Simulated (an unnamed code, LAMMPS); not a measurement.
# Amorphous Si0.3C0.7 (96 atoms): a short ab initio trajectory, part 2 of 3

How do the atoms of amorphous Si0.3C0.7 (96 atoms) move, and what local order do they keep?

unnamed code; Kohn-Sham DFT, RPBE, PAW (set soft_2), plane waves.

The cell: 29 Si and 67 C. The quench rate of 50 K/ps is many orders above laboratory rates. The starting topology of bonds comes from the classical model.

So far. Step 3 (Single point at the start): The r.m.s. force component of 0.93 eV/Å and the pressure of 1.9 GPa set the starting point.

### 4. Dynamics started at 300 K

A Nosé–Hoover thermostat steers the temperature while disturbing the dynamics little. The time step is 1.0 fs.

input.yaml

```yaml
crystal:
  lattice:
    - [9.8331, 0.0, 0.0]
    - [0.0, 9.8331, 0.0]
    - [0.0, 0.0, 9.8331]
  atoms:
    [... the 96 atom lines of step 3 ...]
kpoints:
  mp_grid: { grid: [1, 1, 1] }
hamiltonian:
  xc: rpbe
scf:
  occupations: { method: gaussian, width: 0.025 }
output:
  forces: true
  stress: true
md:
  timestep: 1.0
  n_steps: 82
  ensemble: nvt_nose_hoover
  temperature: 300
  initial_velocities: maxwell_boltzmann
  seed: 8959
```

On the command line:

```
dft run input.yaml --threads 4 --pin off --max-ram 15872MiB --backend cpu --events-out ev --progress --plain --runs-dir out
```

Numbers of over 12 decimals in the logs are rounded to 6 here.

The log of the run:

```text
Warning: md: disabling space-group detection — thermal motion breaks the input geometry's symmetry, so no spatial operation reduces the k-mesh or symmetrises the density; time reversal is kept, so that k and −k are solved as one point where they differ and the mesh holds both, and exact exchange and, on two spinor components, a DFT+U term hold to it where the run has them: [...]
Warning: output.stress: scf.convergence.dr2_threshold = 9.6e-8 eV (the default of an md: trajectory) is looser than the 9.6e-9 eV advised for a printed stress (1e-10 eV for each atom of the cell: 96). What an SCF threshold leaves in a stress goes as its square root, and in the free energy as the threshold itself, and one threshold admits the most on a small cell: [...]
[...]
Crystal: 96 atoms, lattice volume = 950.761 Å³
Basis set: ecut = 420 eV, 18613 PW (Γ), exchange–correlation on 144×144×144 points (8 copies of the dense FFT grid, shifted against one another)
Bands: 288, of which v1, the nominal top of the filled ones, is band 192 counted from 1 (191 counted from 0)
Symmetry: 1 space group operations
k-points: 1
[...]
SCF iter   1: F=—  HF=-35349.497968 eV  |F-HF|=—  |Δ(HF+E_count)|=         —  Δρ=1.24e-2  dr2=2.32e0  ethr=1.77e-3  ⟨swp⟩=6.0  Hψ=1323  notcnv=0  defer=28
[...]
SCF iter   9: F=-35349.173954 eV  HF=-35349.173954 eV  |F-HF|=3.10e-9  |Δ(HF+E_count)|=   3.03e-7  Δρ=1.47e-6  dr2=4.29e-8  ethr=2.50e-11  ⟨swp⟩=4.0  Hψ=836  notcnv=0
SCF 1 converged in 9 iterations: F = -35349.173954 eV  dr2 = 4.29e-8
[...]
md step     0: t =     0.00 fs  T =   300.0 K  F+E_penalty+E_count = -35349.17395448 eV  E_kin = 3.683910 eV  conserved = -35345.49004451 eV  P_inst = 2.3285 GPa  (9 SCF iters)
[...]
md step     1: t =     1.00 fs  T =   297.4 K  F+E_penalty+E_count = -35349.14184569 eV  E_kin = 3.652015 eV  conserved = -35345.48983141 eV  P_inst = 2.2733 GPa  (7 SCF iters)
[...]
md step     2: t =     2.00 fs  T =   300.4 K  F+E_penalty+E_count = -35349.17835750 eV  E_kin = 3.688361 eV  conserved = -35345.49000315 eV  P_inst = 2.2444 GPa  (7 SCF iters)
md step     3: t =     3.00 fs  T =   308.7 K  F+E_penalty+E_count = -35349.28126592 eV  E_kin = 3.790706 eV  conserved = -35345.49056919 eV  P_inst = 2.2409 GPa  (7 SCF iters)
md step     4: t =     4.00 fs  T =   321.7 K  F+E_penalty+E_count = -35349.44190065 eV  E_kin = 3.950360 eV  conserved = -35345.49152833 eV  P_inst = 2.2621 GPa  (7 SCF iters)
md step     5: t =     5.00 fs  T =   338.1 K  F+E_penalty+E_count = -35349.64531085 eV  E_kin = 4.152372 eV  conserved = -35345.49284453 eV  P_inst = 2.3084 GPa  (4 SCF iters)
md step     6: t =     6.00 fs  T =   356.4 K  F+E_penalty+E_count = -35349.87112166 eV  E_kin = 4.376433 eV  conserved = -35345.49439874 eV  P_inst = 2.3804 GPa  (3 SCF iters)
md step     7: t =     7.00 fs  T =   374.5 K  F+E_penalty+E_count = -35350.09567401 eV  E_kin = 4.599055 eV  conserved = -35345.49595354 eV  P_inst = 2.4789 GPa  (4 SCF iters)
md step     8: t =     8.00 fs  T =   390.7 K  F+E_penalty+E_count = -35350.29593597 eV  E_kin = 4.797492 eV  conserved = -35345.49715206 eV  P_inst = 2.6033 GPa  (4 SCF iters)
md step     9: t =     9.00 fs  T =   403.5 K  F+E_penalty+E_count = -35350.45506066 eV  E_kin = 4.955224 eV  conserved = -35345.49760182 eV  P_inst = 2.7500 GPa  (3 SCF iters)
md step    10: t =    10.00 fs  T =   412.7 K  F+E_penalty+E_count = -35350.56822450 eV  E_kin = 5.067613 eV  conserved = -35345.49706095 eV  P_inst = 2.9109 GPa  (7 SCF iters)
md step    11: t =    11.00 fs  T =   419.0 K  F+E_penalty+E_count = -35350.64580421 eV  E_kin = 5.144848 eV  conserved = -35345.49568265 eV  P_inst = 3.0739 GPa  (4 SCF iters)
md step    12: t =    12.00 fs  T =   424.2 K  F+E_penalty+E_count = -35350.71051692 eV  E_kin = 5.209019 eV  conserved = -35345.49406494 eV  P_inst = 3.2244 GPa  (4 SCF iters)
md step    13: t =    13.00 fs  T =   430.4 K  F+E_penalty+E_count = -35350.78814468 eV  E_kin = 5.285146 eV  conserved = -35345.49293895 eV  P_inst = 3.3494 GPa  (4 SCF iters)
md step    14: t =    14.00 fs  T =   439.0 K  F+E_penalty+E_count = -35350.89647795 eV  E_kin = 5.390544 eV  conserved = -35345.49273219 eV  P_inst = 3.4398 GPa  (4 SCF iters)
md step    15: t =    15.00 fs  T =   450.2 K  F+E_penalty+E_count = -35351.03883984 eV  E_kin = 5.528541 eV  conserved = -35345.49337281 eV  P_inst = 3.4924 GPa  (4 SCF iters)
md step    16: t =    16.00 fs  T =   463.3 K  F+E_penalty+E_count = -35351.20512485 eV  E_kin = 5.689357 eV  conserved = -35345.49444575 eV  P_inst = 3.5094 GPa  (5 SCF iters)
md step    17: t =    17.00 fs  T =   476.9 K  F+E_penalty+E_count = -35351.37815621 eV  E_kin = 5.856180 eV  conserved = -35345.49549349 eV  P_inst = 3.4974 GPa  (4 SCF iters)
md step    18: t =    18.00 fs  T =   489.6 K  F+E_penalty+E_count = -35351.54088071 eV  E_kin = 6.012185 eV  conserved = -35345.49620096 eV  P_inst = 3.4650 GPa  (4 SCF iters)
md step    19: t =    19.00 fs  T =   500.5 K  F+E_penalty+E_count = -35351.68153874 eV  E_kin = 6.145702 eV  conserved = -35345.49640560 eV  P_inst = 3.4215 GPa  (5 SCF iters)
md step    20: t =    20.00 fs  T =   509.2 K  F+E_penalty+E_count = -35351.79643130 eV  E_kin = 6.253033 eV  conserved = -35345.49605463 eV  P_inst = 3.3746 GPa  (8 SCF iters)
md step    21: t =    21.00 fs  T =   516.2 K  F+E_penalty+E_count = -35351.89073521 eV  E_kin = 6.339254 eV  conserved = -35345.49521158 eV  P_inst = 3.3299 GPa  (4 SCF iters)
md step    22: t =    22.00 fs  T =   522.6 K  F+E_penalty+E_count = -35351.97739557 eV  E_kin = 6.417071 eV  conserved = -35345.49407906 eV  P_inst = 3.2906 GPa  (4 SCF iters)
md step    23: t =    23.00 fs  T =   529.6 K  F+E_penalty+E_count = -35352.07385864 eV  E_kin = 6.503547 eV  conserved = -35345.49298841 eV  P_inst = 3.2583 GPa  (5 SCF iters)
[...]
md step    75: t =    75.00 fs  T =   631.3 K  F+E_penalty+E_count = -35355.05536812 eV  E_kin = 7.751834 eV  conserved = -35345.49921233 eV  P_inst = 3.6084 GPa  (3 SCF iters)
md step    76: t =    76.00 fs  T =   639.8 K  F+E_penalty+E_count = -35355.19494865 eV  E_kin = 7.856088 eV  conserved = -35345.50029900 eV  P_inst = 3.5171 GPa  (4 SCF iters)
md step    77: t =    77.00 fs  T =   645.1 K  F+E_penalty+E_count = -35355.29577930 eV  E_kin = 7.921399 eV  conserved = -35345.50088846 eV  P_inst = 3.4271 GPa  (4 SCF iters)
md step    78: t =    78.00 fs  T =   646.5 K  F+E_penalty+E_count = -35355.34916828 eV  E_kin = 7.939416 eV  conserved = -35345.50077316 eV  P_inst = 3.3464 GPa  (3 SCF iters)
md step    79: t =    79.00 fs  T =   644.4 K  F+E_penalty+E_count = -35355.35744971 eV  E_kin = 7.912549 eV  conserved = -35345.50004906 eV  P_inst = 3.2795 GPa  (3 SCF iters)
md step    80: t =    80.00 fs  T =   639.5 K  F+E_penalty+E_count = -35355.33274576 eV  E_kin = 7.852853 eV  conserved = -35345.49895082 eV  P_inst = 3.2280 GPa  (6 SCF iters)
md step    81: t =    81.00 fs  T =   633.4 K  F+E_penalty+E_count = -35355.29338931 eV  E_kin = 7.778538 eV  conserved = -35345.49771938 eV  P_inst = 3.1897 GPa  (4 SCF iters)
[...]
md step    82: t =    82.00 fs  T =   627.9 K  F+E_penalty+E_count = -35355.25993746 eV  E_kin = 7.709978 eV  conserved = -35345.49657571 eV  P_inst = 3.1603 GPa  (6 SCF iters)
SCF converged after 6 iterations
Free energy (F): -35355.259937 eV
[...]
Internal energy: -35355.259937 eV  (E = F + TS)
E sigma→0 (E₀):  -35355.259937 eV
Fermi energy:    9.450642 eV
[...]
--- Forces (eV/Å), atoms counted from 1 ---
  atom   1  Si     0.09037798     0.36935051    -0.39025722
  atom   2  Si    -0.86458500    -0.12801037    -0.34982588
  atom   3  Si    -0.84921836    -1.66283634    -0.18554492
  atom   4  Si     1.13345891     0.37029661     0.06389464
  atom   5  Si    -0.10346730    -1.81785460     0.05420904
  atom   6  Si     0.96516394    -0.22709165    -0.22460657
  atom   7  Si     0.69618925    -0.04202410    -0.02653802
  atom   8  Si    -0.41042748     0.72292138     0.99109436
  atom   9  Si    -1.46245991     0.29463635    -0.95203842
  atom  10  Si     2.37688077     0.44060618     0.23632309
  atom  11  Si     0.83010464    -1.27174943    -1.06998197
  atom  12  Si    -0.83185081    -0.88317227     0.37652041
  atom  13  Si     0.69848021    -0.02100465     0.20876712
  atom  14  Si     0.87195565     0.69625819    -0.27089696
[...]
atom  95  C      0.52828220     1.15052799    -0.11482346
  atom  96  C     -0.79473040     0.44997398     0.51479481
  max |Σ_I F_I| component: 6.41e-5 eV/Å
--- Stress (GPa, compression-positive) ---
        1.683672      -3.691328       0.714313
       -3.691329       0.550039       1.604166
        0.714314       1.604165       4.621462
  P = ⅓ Tr σ = 2.2851 GPa (22.851 kbar)
--- MD trajectory: 82 steps, t = 0.0 → 82.0 fs ---
  final state: T = 627.9 K   F+E_penalty+E_count = -35355.25993746 eV   E_kin = 7.709978 eV
  conserved energy: peak-to-peak 1.106e-2 eV (1.152e-4 eV/atom) over 82.0 fs
```

It took 5.1 min on 4 threads of Intel Xeon 6975P-C (Granite Rapids), shared host; peak memory 1.4 GiB.

The program notes that the SCF threshold is loose for the stress and it switched symmetry off.

Rows from the run:

```tsv
time (fs)	T (K)	potential (meV/atom)	conserved (meV/atom)
0.0	300	0.0	0.00
5.0	338	-4.9	-0.03
11.0	419	-15.3	-0.06
16.0	463	-21.2	-0.05
22.0	523	-29.2	-0.04
27.0	582	-37.6	-0.05
33.0	642	-46.7	-0.06
38.0	641	-48.3	-0.07
44.0	631	-49.6	-0.07
49.0	595	-47.3	-0.08
55.0	536	-42.1	-0.04
60.0	559	-47.1	-0.10
66.0	539	-46.4	-0.04
71.0	588	-54.3	-0.08
77.0	645	-63.8	-0.11
82.0	628	-63.4	-0.07
```

Mean square displacement from the first frame to the last: Si 0.17 Å², C 0.13 Å².

Table of mean square displacement by time lag:

```tsv
time lag (fs)	C (Å²)	Si (Å²)
1.0	1.0e-4	6.0e-5
2.0	4.0e-4	2.4e-4
4.0	0.00158	9.6e-4
6.0	0.00348	0.00216
9.0	0.00743	0.00481
11.0	0.0106	0.00714
12.0	0.0123	0.00846
14.0	0.0159	0.0114
16.0	0.0196	0.0147
17.0	0.0215	0.0165
19.0	0.0252	0.0204
22.0	0.0309	0.0268
24.0	0.0347	0.0314
26.0	0.0386	0.0362
27.0	0.0405	0.0387
29.0	0.0444	0.0439
31.0	0.0483	0.0493
32.0	0.0503	0.0521
36.0	0.0583	0.0634
37.0	0.0603	0.0663
39.0	0.0644	0.0721
41.0	0.0684	0.0780
```

Over the second half of 82 fs the temperature averages 588 K with swings of 40 K r.m.s. The conserved energy stays within 0.12 meV/atom, peak to peak. From first frame to last Si has the largest mean square displacement, 0.17 Å² at the end; the farthest move is 0.95 Å. The mean temperature of 588 K lies well off the 300 K of the input, so the thermostat hasn't yet brought the run to equilibrium. The run spans 0.08 ps, too short for its means to be equilibrium values.

### 5. Distances and neighbours late in the run

The g(r) is a mean over the second half.

Density 2.83 g/cm³, 9.904 Å³ an atom.

Mean of 15 frames. Pair distribution functions g(r), in bins of 0.1 Å:

```tsv
r (Å)	total	C-C	C-Si	Si-Si
1.15	0.00	0.00	0.00	0.00
1.25	0.03	0.06	0.00	0.00
1.35	0.42	0.86	0.00	0.00
1.45	3.01	6.17	0.00	0.00
1.55	1.67	3.42	0.00	0.00
1.65	0.14	0.28	0.00	0.00
1.75	0.19	0.00	0.45	0.00
1.85	1.23	0.00	2.93	0.00
1.95	1.59	0.00	3.77	0.00
2.05	0.45	0.00	1.07	0.00
2.15	0.23	0.02	0.48	0.10
2.25	0.32	0.10	0.44	0.99
2.35	0.58	0.56	0.47	1.21
2.45	1.01	1.57	0.36	0.98
2.55	1.19	1.86	0.50	0.80
2.65	0.89	1.16	0.68	0.43
2.75	1.06	0.88	1.35	0.69
2.85	1.15	0.90	1.36	1.48
2.95	1.46	1.13	1.66	2.31
3.05	1.43	1.27	1.52	1.84
3.15	1.49	1.46	1.34	2.34
3.25	1.14	1.15	1.06	1.49
3.35	0.93	0.86	0.92	1.32
3.45	0.98	1.08	0.82	1.11
3.55	0.97	1.02	0.83	1.30
3.65	0.96	1.10	0.86	0.68
3.75	1.05	1.14	0.97	0.87
3.85	0.95	0.99	0.97	0.63
3.95	0.90	1.03	0.80	0.72
4.05	0.92	0.89	0.95	0.96
4.15	0.93	0.91	0.89	1.25
4.25	0.95	1.05	0.87	0.74
4.35	0.95	1.04	0.88	0.81
4.45	0.96	0.95	0.98	0.84
4.55	0.94	0.91	0.99	0.81
4.65	1.04	1.02	1.08	1.01
4.75	0.99	0.97	0.97	1.14
4.85	1.02	0.98	1.05	1.03
```

[end of part 2 of 3]

[Logs are printed without paths, hosts, clocks, repeated set-up lines and the standing remarks that a program may print on its own settings, such as how far it seeks lower states.]

[Hosts, paths, dates, database ids (printed as entryN), source tags and the programs' standing remarks are cut or masked in the printed files.]
